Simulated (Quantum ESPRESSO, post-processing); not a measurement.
# 2H-TaS2, 1 layer: vacuum convergence, part 3 of 3

Wanted: the cheapest sound input for 2H-TaS2, 1 layer, from a series that sets result against time.

Quantum ESPRESSO 7.5; plane-wave DFT, PBE, GBRV ultrasoft pseudopotentials.

So far. Step 7 (Potential by pp.x): Counted from each run's own zero (the Fermi level), the vacuum level differs from the first run's by -0 meV. Step 9 (Electrostatic potential): Counted from each run's own zero (the Fermi level), the vacuum level differs from the first run's by -0 meV.

**10. Ground state: 10 Å of vacuum**

Input file c8.in:

```
&control
  prefix = 'c8'
  outdir = './out'
  pseudo_dir = './pseudo'
  calculation = 'scf'
  tprnfor = .true.
/
&system
  ibrav = 0
  nat = 3
  ntyp = 2
  ecutwfc = 40
  ecutrho = 200
  occupations = 'smearing'
  smearing = 'fd'
  degauss = 0.004
  nspin = 2
  starting_magnetization(2) = 0.17
/
&electrons
  conv_thr = 1e-07
  mixing_beta = 0.4
  electron_maxstep = 120
  mixing_mode = 'local-TF'
/
ATOMIC_SPECIES
  S   32.0600  s_pbe_v1.4.uspp.F.UPF
  Ta  180.9479  ta_pbe_v1.uspp.F.UPF
CELL_PARAMETERS angstrom
  3.34000000000000 0.00000000000000 0.00000000000000
  -1.67000000000000 2.89252484864002 0.00000000000000
  0.00000000000000 0.00000000000000 13.48796024442176
ATOMIC_POSITIONS crystal
  S   0.333333333333 0.666666666667 0.370700974009
  Ta  0.000000000000 0.000000000000 0.500000000000
  S   0.333333333333 0.666666666667 0.629299025991
K_POINTS automatic
  12 12 1 0 0 0
```

The run is started by

```bash
> OMP_NUM_THREADS=1 mpirun -n 4 pw.x -nk 4 -in c8.in > c8.out
```

The program printed:

```text
[banner, memory and clock lines left out]
Program PWSCF v.7.5 starts
[...]
Message from routine setup:
[...]
number of electrons       =        25.00
     number of Kohn-Sham states=           17
     kinetic-energy cutoff     =      40.0000  Ry
     charge density cutoff     =     200.0000  Ry
[...]
number of k points=    19  Fermi-Dirac smearing, width (Ry)=  0.0040
[...]
Dense  grid:    42073 G-vectors     FFT dimensions: (  30,  30, 120)
[...]
negative rho (up, down):  5.292E-02 3.749E-02
     Starting wfcs are   21 randomized atomic wfcs
[...]
negative rho (up, down):  5.001E-02 4.027E-02
[...]
estimated scf accuracy    <       0.22129873 Ry
     total magnetization       =     0.75 Bohr mag/cell
     absolute magnetization    =     0.88 Bohr mag/cell
[...]
negative rho (up, down):  4.686E-02 4.447E-02
[...]
estimated scf accuracy    <       0.07592136 Ry
     total magnetization       =     0.71 Bohr mag/cell
     absolute magnetization    =     0.81 Bohr mag/cell
[...]
negative rho (up, down):  4.735E-02 4.661E-02
[...]
estimated scf accuracy    <       0.01267026 Ry
     total magnetization       =     0.62 Bohr mag/cell
     absolute magnetization    =     0.68 Bohr mag/cell
[...]
negative rho (up, down):  4.705E-02 4.775E-02
[...]
estimated scf accuracy    <       0.00327516 Ry
     total magnetization       =     0.56 Bohr mag/cell
     absolute magnetization    =     0.60 Bohr mag/cell
[...]
negative rho (up, down):  4.721E-02 4.718E-02
[...]
estimated scf accuracy    <       0.00066640 Ry
     total magnetization       =     0.51 Bohr mag/cell
     absolute magnetization    =     0.53 Bohr mag/cell
[...]
negative rho (up, down):  4.747E-02 4.730E-02
[...]
estimated scf accuracy    <       0.00163510 Ry
     total magnetization       =     0.43 Bohr mag/cell
     absolute magnetization    =     0.44 Bohr mag/cell
[...]
negative rho (up, down):  4.709E-02 4.726E-02
[...]
estimated scf accuracy    <       0.00033286 Ry
     total magnetization       =     0.39 Bohr mag/cell
     absolute magnetization    =     0.40 Bohr mag/cell
[...]
negative rho (up, down):  4.719E-02 4.730E-02
[...]
estimated scf accuracy    <       0.00001472 Ry
     total magnetization       =     0.32 Bohr mag/cell
     absolute magnetization    =     0.33 Bohr mag/cell
[...]
negative rho (up, down):  4.728E-02 4.739E-02
[...]
estimated scf accuracy    <       0.00005627 Ry
     total magnetization       =     0.29 Bohr mag/cell
     absolute magnetization    =     0.30 Bohr mag/cell
[...]
negative rho (up, down):  4.733E-02 4.742E-02
[...]
estimated scf accuracy    <       0.00000400 Ry
     total magnetization       =     0.26 Bohr mag/cell
     absolute magnetization    =     0.27 Bohr mag/cell
[...]
negative rho (up, down):  4.736E-02 4.739E-02
[...]
estimated scf accuracy    <       0.00000144 Ry
     total magnetization       =     0.25 Bohr mag/cell
     absolute magnetization    =     0.26 Bohr mag/cell
[...]
negative rho (up, down):  4.737E-02 4.740E-02
[...]
estimated scf accuracy    <       0.00000344 Ry
     total magnetization       =     0.19 Bohr mag/cell
     absolute magnetization    =     0.20 Bohr mag/cell
[...]
negative rho (up, down):  4.737E-02 4.739E-02
[...]
estimated scf accuracy    <       0.00000066 Ry
     total magnetization       =     0.14 Bohr mag/cell
     absolute magnetization    =     0.14 Bohr mag/cell
[...]
negative rho (up, down):  4.737E-02 4.739E-02
[...]
estimated scf accuracy    <       0.00000047 Ry
     total magnetization       =     0.06 Bohr mag/cell
     absolute magnetization    =     0.06 Bohr mag/cell
[...]
negative rho (up, down):  4.737E-02 4.738E-02
[...]
the Fermi energy is     1.0570 ev
!    total energy              =    -190.27306752 Ry
     estimated scf accuracy    <       0.00000008 Ry
     smearing contrib. (-TS)   =      -0.00190573 Ry
     internal energy E=F+TS    =    -190.27116179 Ry
[...]
one-electron contribution =    -450.81807030 Ry
     hartree contribution      =     227.03528650 Ry
     xc contribution           =     -58.89607451 Ry
     ewald contribution        =      92.40769652 Ry
     total magnetization       =     0.02 Bohr mag/cell
     absolute magnetization    =     0.02 Bohr mag/cell
     convergence has been achieved in  15 iterations
     negative rho (up, down):  4.737E-02 4.738E-02
[...]
Total force =     0.140867     Total SCF correction =     0.000292
[...]
```

Run time: 20 s. Hardware: 4 MPI ranks of Arm Neoverse V2, shared host; peak memory 0.67 GiB.

Numbers from this step:

| Property | Result |
| --- | --- |
| free energy | -2588.7970 eV |
| energy at zero smearing | -2588.7840 eV |
| Fermi energy | 1.057 eV |
| magnetization | 0.02 μB |
| absolute magnetization | 0.02 μB |
| site moments | 9.00e-4, 0.0114, 9.00e-4 μB |

The program's own clock; routines nest. Time by routine:

```tsv
routine	wall time (s)	calls
PWSCF	19.79	1
electrons	18.58	1
c_bands	10.48	16
cegterg	9.2	160
h_psi	6.96	621
fftw	5.77	17496
vloc_psi	5.56	621
sum_band	3.93	16
mix_rho	1.78	16
newd	1.34	16
v_of_rho	1.12	16
calbec	0.99	821
ffts	0.96	1470
init_run	0.78	1
```

**11. Electrostatic potential**

Input file c8.pot.in:

```
&inputpp
  prefix = 'c8'
  outdir = './out'
  filplot = 'c8.pot.dat'
  plot_num = 11
/
```

The run is started by

```bash
> OMP_NUM_THREADS=1 mpirun -n 4 pp.x -in c8.pot.in > c8.pot.out
```

The job ended after 0.93 s (4 MPI ranks; peak memory 0.1 GiB).

Read from the output:

- potential in the middle of the vacuum, over the Fermi level: 5.867 eV

Counted from each run's own zero (the Fermi level), the vacuum level differs from the first run's by -1 meV.

**12. Self-consistent run: 8 Å of vacuum**

c10.in, as its differences from the input of step 10:

```diff
@@ -1,3 +1,3 @@
 &control
-  prefix = 'c8'
+  prefix = 'c10'
   outdir = './out'
@@ -31,7 +31,7 @@
   -1.67000000000000 2.89252484864002 0.00000000000000
-  0.00000000000000 0.00000000000000 13.48796024442176
+  0.00000000000000 0.00000000000000 11.48796024442176
 ATOMIC_POSITIONS crystal
-  S   0.333333333333 0.666666666667 0.370700974009
+  S   0.333333333333 0.666666666667 0.348190619996
   Ta  0.000000000000 0.000000000000 0.500000000000
-  S   0.333333333333 0.666666666667 0.629299025991
+  S   0.333333333333 0.666666666667 0.651809380004
 K_POINTS automatic
```

The run is started by

```bash
> OMP_NUM_THREADS=1 mpirun -n 4 pw.x -nk 4 -in c10.in > c10.out
```

The program printed:

```text
[banner, memory and clock lines left out]
Program PWSCF v.7.5 starts
[...]
Message from routine setup:
[...]
number of electrons       =        25.00
     number of Kohn-Sham states=           17
     kinetic-energy cutoff     =      40.0000  Ry
     charge density cutoff     =     200.0000  Ry
[...]
number of k points=    19  Fermi-Dirac smearing, width (Ry)=  0.0040
[...]
Dense  grid:    35815 G-vectors     FFT dimensions: (  30,  30, 100)
[...]
negative rho (up, down):  5.333E-02 3.778E-02
     Starting wfcs are   21 randomized atomic wfcs
[...]
negative rho (up, down):  5.047E-02 4.064E-02
[...]
estimated scf accuracy    <       0.22140525 Ry
     total magnetization       =     0.75 Bohr mag/cell
     absolute magnetization    =     0.88 Bohr mag/cell
[...]
negative rho (up, down):  4.730E-02 4.489E-02
[...]
estimated scf accuracy    <       0.07598990 Ry
     total magnetization       =     0.71 Bohr mag/cell
     absolute magnetization    =     0.81 Bohr mag/cell
[...]
negative rho (up, down):  4.780E-02 4.696E-02
[...]
estimated scf accuracy    <       0.01253846 Ry
     total magnetization       =     0.62 Bohr mag/cell
     absolute magnetization    =     0.68 Bohr mag/cell
[...]
negative rho (up, down):  4.745E-02 4.806E-02
[...]
estimated scf accuracy    <       0.00322636 Ry
     total magnetization       =     0.57 Bohr mag/cell
     absolute magnetization    =     0.60 Bohr mag/cell
[...]
negative rho (up, down):  4.763E-02 4.759E-02
[...]
estimated scf accuracy    <       0.00058577 Ry
     total magnetization       =     0.51 Bohr mag/cell
     absolute magnetization    =     0.53 Bohr mag/cell
[...]
negative rho (up, down):  4.784E-02 4.768E-02
[...]
estimated scf accuracy    <       0.00137186 Ry
     total magnetization       =     0.43 Bohr mag/cell
     absolute magnetization    =     0.44 Bohr mag/cell
[...]
negative rho (up, down):  4.756E-02 4.766E-02
[...]
estimated scf accuracy    <       0.00023756 Ry
     total magnetization       =     0.40 Bohr mag/cell
     absolute magnetization    =     0.41 Bohr mag/cell
[...]
negative rho (up, down):  4.762E-02 4.769E-02
[...]
estimated scf accuracy    <       0.00000591 Ry
     total magnetization       =     0.34 Bohr mag/cell
     absolute magnetization    =     0.36 Bohr mag/cell
[...]
negative rho (up, down):  4.765E-02 4.772E-02
[...]
estimated scf accuracy    <       0.00002204 Ry
     total magnetization       =     0.32 Bohr mag/cell
     absolute magnetization    =     0.33 Bohr mag/cell
[...]
negative rho (up, down):  4.766E-02 4.773E-02
[...]
estimated scf accuracy    <       0.00000366 Ry
     total magnetization       =     0.30 Bohr mag/cell
     absolute magnetization    =     0.31 Bohr mag/cell
[...]
negative rho (up, down):  4.769E-02 4.769E-02
[...]
estimated scf accuracy    <       0.00000170 Ry
     total magnetization       =     0.28 Bohr mag/cell
     absolute magnetization    =     0.29 Bohr mag/cell
[...]
negative rho (up, down):  4.769E-02 4.769E-02
[...]
estimated scf accuracy    <       0.00000365 Ry
     total magnetization       =     0.17 Bohr mag/cell
     absolute magnetization    =     0.17 Bohr mag/cell
[...]
negative rho (up, down):  4.768E-02 4.769E-02
[...]
estimated scf accuracy    <       0.00000112 Ry
     total magnetization       =     0.08 Bohr mag/cell
     absolute magnetization    =     0.08 Bohr mag/cell
[...]
negative rho (up, down):  4.768E-02 4.769E-02
[...]
estimated scf accuracy    <       0.00000022 Ry
     total magnetization       =     0.07 Bohr mag/cell
     absolute magnetization    =     0.07 Bohr mag/cell
[...]
negative rho (up, down):  4.769E-02 4.769E-02
[...]
the Fermi energy is     2.2647 ev
!    total energy              =    -190.27299840 Ry
     estimated scf accuracy    <       0.00000006 Ry
     smearing contrib. (-TS)   =      -0.00190739 Ry
     internal energy E=F+TS    =    -190.27109101 Ry
[...]
one-electron contribution =    -325.84674497 Ry
     hartree contribution      =     165.65720189 Ry
     xc contribution           =     -58.89621870 Ry
     ewald contribution        =      28.81467077 Ry
     total magnetization       =     0.01 Bohr mag/cell
     absolute magnetization    =     0.02 Bohr mag/cell
     convergence has been achieved in  15 iterations
     negative rho (up, down):  4.769E-02 4.769E-02
[...]
Total force =     0.140765     Total SCF correction =     0.000358
[...]
```

Elapsed: 17 s, on 4 MPI ranks; peak memory 0.6 GiB; 67 s of CPU time.

This step gave:

- free energy: -2588.7960 eV
- energy at zero smearing: -2588.7831 eV
- Fermi energy: 2.265 eV
- magnetization: 0.01 μB
- site moments: 5.00e-4, 0.0072, 5.00e-4 μB

The program's own clock; routines nest. Time by routine:

```tsv
routine	wall time (s)	calls
PWSCF	16.36	1
electrons	15.26	1
c_bands	8.59	16
cegterg	7.56	160
h_psi	5.61	619
fftw	4.57	17676
vloc_psi	4.41	619
sum_band	3.26	16
mix_rho	1.4	16
newd	1.16	16
v_of_rho	0.92	16
calbec	0.85	819
ffts	0.71	1460
init_run	0.69	1
```

**13. Potential by pp.x**

Input file c10.pot.in:

```
&inputpp
  prefix = 'c10'
  outdir = './out'
  filplot = 'c10.pot.dat'
  plot_num = 11
/
```

The run is started by

```bash
> OMP_NUM_THREADS=1 mpirun -n 4 pp.x -in c10.pot.in > c10.pot.out
```

Run time: 0.9 s. Hardware: 4 MPI ranks; peak memory 0.1 GiB; 3.2 s of CPU time.

Numbers from this step:

- potential in the middle of the vacuum, over the Fermi level: 5.861 eV

Counted from each run's own zero (the Fermi level), the vacuum level differs from the first run's by -7 meV.

**14. The series side by side**

All levels:

```tsv
level	vacuum level over the Fermi level (eV)	its change from the first (meV)	energy from the first (meV an atom)	SCF iterations	wall time (s)	peak memory (GiB)	CPU time (s)
24 Å of vacuum	5.868	0	0	15	42.24	1	168.3
18 Å of vacuum	5.867	-1.147	0.009229	16	36.02	0.5	143.6
14 Å of vacuum	5.868	-0.3281	0.04492	15	27.12	0.58	108
12 Å of vacuum	5.868	-0.2671	-0.03937	18	27.25	0.57	108.6
10 Å of vacuum	5.867	-1.454	0.007256	15	20.35	0.67	81.04
8 Å of vacuum	5.861	-6.512	0.3245	15	16.91	0.6	67.29
```

**15. What came out**

- vacuum level over the Fermi level, 24 Å of vacuum: 5.868 eV
- cheapest step of the main series that, with all steps before it, keeps the vacuum level within 20 meV of the first: 8 Å of vacuum: -7 meV, 67 s of CPU time against 2.8 min
- setting with the largest shift of the level: 8 Å of vacuum: -7 meV

**Reading.** The cheapest step of the main series that, with all steps before it, keeps the vacuum level within 20 meV of the first is 8 Å of vacuum: -7 meV, 67 s of CPU time against 2.8 min. Over the series the energy moves by up to 0.324 meV an atom and the vacuum level by up to 7 meV. The level is read in the middle of the vacuum, where a short gap still holds the tails of both faces. The times come from a shared host and are rough. Peak memory is sampled during the run and can miss the peak. The geometry is as built, not relaxed.

[Logs are printed without paths, hosts, clocks, repeated set-up lines and the standing remarks that a program may print on its own settings, such as how far it seeks lower states.]

[Hosts, paths, dates, database ids (printed as entryN), source tags and the programs' standing remarks are cut or masked in the printed files.]

[Maps of the electrostatic potential energy from the unnamed code leave out the sawtooth potential of an applied field or a dipole correction, so their vacuum need not be flat; planar profiles and work functions include it.]
